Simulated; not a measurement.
Computed results, one entry a study.

```json
{"subject": "Simulated STM of Ni(100)-(3x1) missing row", "lattice_ang": [[7.467, 0.0, 0.0], [0.0, 2.489, 0.0], [0.0, 0.0, 22.28]], "atoms": [["Ni", 0.1667, 0.5, 0.3815], ["Ni", 0.5, 0.5, 0.3815], ["Ni", 0.8333, 0.5, 0.3815], ["Ni", 0.0, 0.0, 0.4605], ["Ni", 0.3333, 0.0, 0.4605], ["Ni", 0.6667, 0.0, 0.4605], ["Ni", 0.1667, 0.5, 0.5366], ["Ni", 0.5057, 0.5, 0.5396], ["Ni", 0.8276, 0.5, 0.5396], ["Ni", 0.0041, 0.0, 0.611], ["Ni", 0.3292, 0.0, 0.611]], "method": "plane-wave DFT, PBE-D3(BJ), built-in PAW; Tersoff-Hamann images (and 3 further levels or steps)", "program": "unnamed code", "settings_of_one_run": "cutoff 420 eV, 8×24×1 k-mesh, Fermi-Dirac occupations, smearing width 0.05 eV, collinear spin, surface Ni(100)-(3x1) missing row, biases (-0.3, -1, -2, 0.3, 1, 2) V, heights (3, 4.5) Å, PAW set soft 2, starting moments 0.7 0.7 0.7 0.7 0.7 0.7 0.7 0.7 0.7 0.7 0.7 μB", "cost": "6 runs, 2 h in all on 4 threads of Arm Neoverse V1, shared host (the runs of this entry)", "notes": "The run is spin-polarised, with a total moment of 7.63 μB a cell (absolute 8.71). The program’s warnings: moment headroom below auto, published levels not confirmed and xc potential rough in thin density. The in-plane cell was held at the value typed in, not relaxed.", "results": {"work_function": "4.65 eV", "filled_states_sample_bias_minus_0p3_v_setpoint_the_mean_density_at_3_a": "corrugation 0.86 Å, highest over Ni", "filled_states_sample_bias_minus_0p3_v_setpoint_the_mean_density_at_4p5_a": "corrugation 0.46 Å, highest over Ni", "filled_states_sample_bias_minus_1_v_setpoint_the_mean_density_at_3_a": "corrugation 0.99 Å, highest over Ni", "filled_states_sample_bias_minus_1_v_setpoint_the_mean_density_at_4p5_a": "corrugation 0.60 Å, highest 1.2 Å off the nearest upper atom (Ni)", "filled_states_sample_bias_minus_2_v_setpoint_the_mean_density_at_3_a": "corrugation 0.92 Å, highest 1.2 Å off the nearest upper atom (Ni)", "filled_states_sample_bias_minus_2_v_setpoint_the_mean_density_at_4p5_a": "corrugation 0.59 Å, highest 1.2 Å off the nearest upper atom (Ni)", "empty_states_sample_bias_plus_0p3_v_setpoint_the_mean_density_at_3_a": "corrugation 0.81 Å, highest over Ni", "empty_states_sample_bias_plus_0p3_v_setpoint_the_mean_density_at_4p5_a": "corrugation 0.48 Å, highest 1.2 Å off the nearest upper atom (Ni)", "empty_states_sample_bias_plus_1_v_setpoint_the_mean_density_at_3_a": "corrugation 0.88 Å, highest over Ni", "empty_states_sample_bias_plus_1_v_setpoint_the_mean_density_at_4p5_a": "corrugation 0.52 Å, highest 1.2 Å off the nearest upper atom (Ni)", "empty_states_sample_bias_plus_2_v_setpoint_the_mean_density_at_3_a": "corrugation 0.81 Å, highest over Ni", "empty_states_sample_bias_plus_2_v_setpoint_the_mean_density_at_4p5_a": "corrugation 0.49 Å, highest 1.2 Å off the nearest upper atom (Ni)"}}
```

[Logs are printed without paths, hosts, clocks, repeated set-up lines and the standing remarks that a program may print on its own settings, such as how far it seeks lower states.]

[Hosts, paths, dates, database ids (printed as entryN), source tags and the programs' standing remarks are cut or masked in the printed files.]
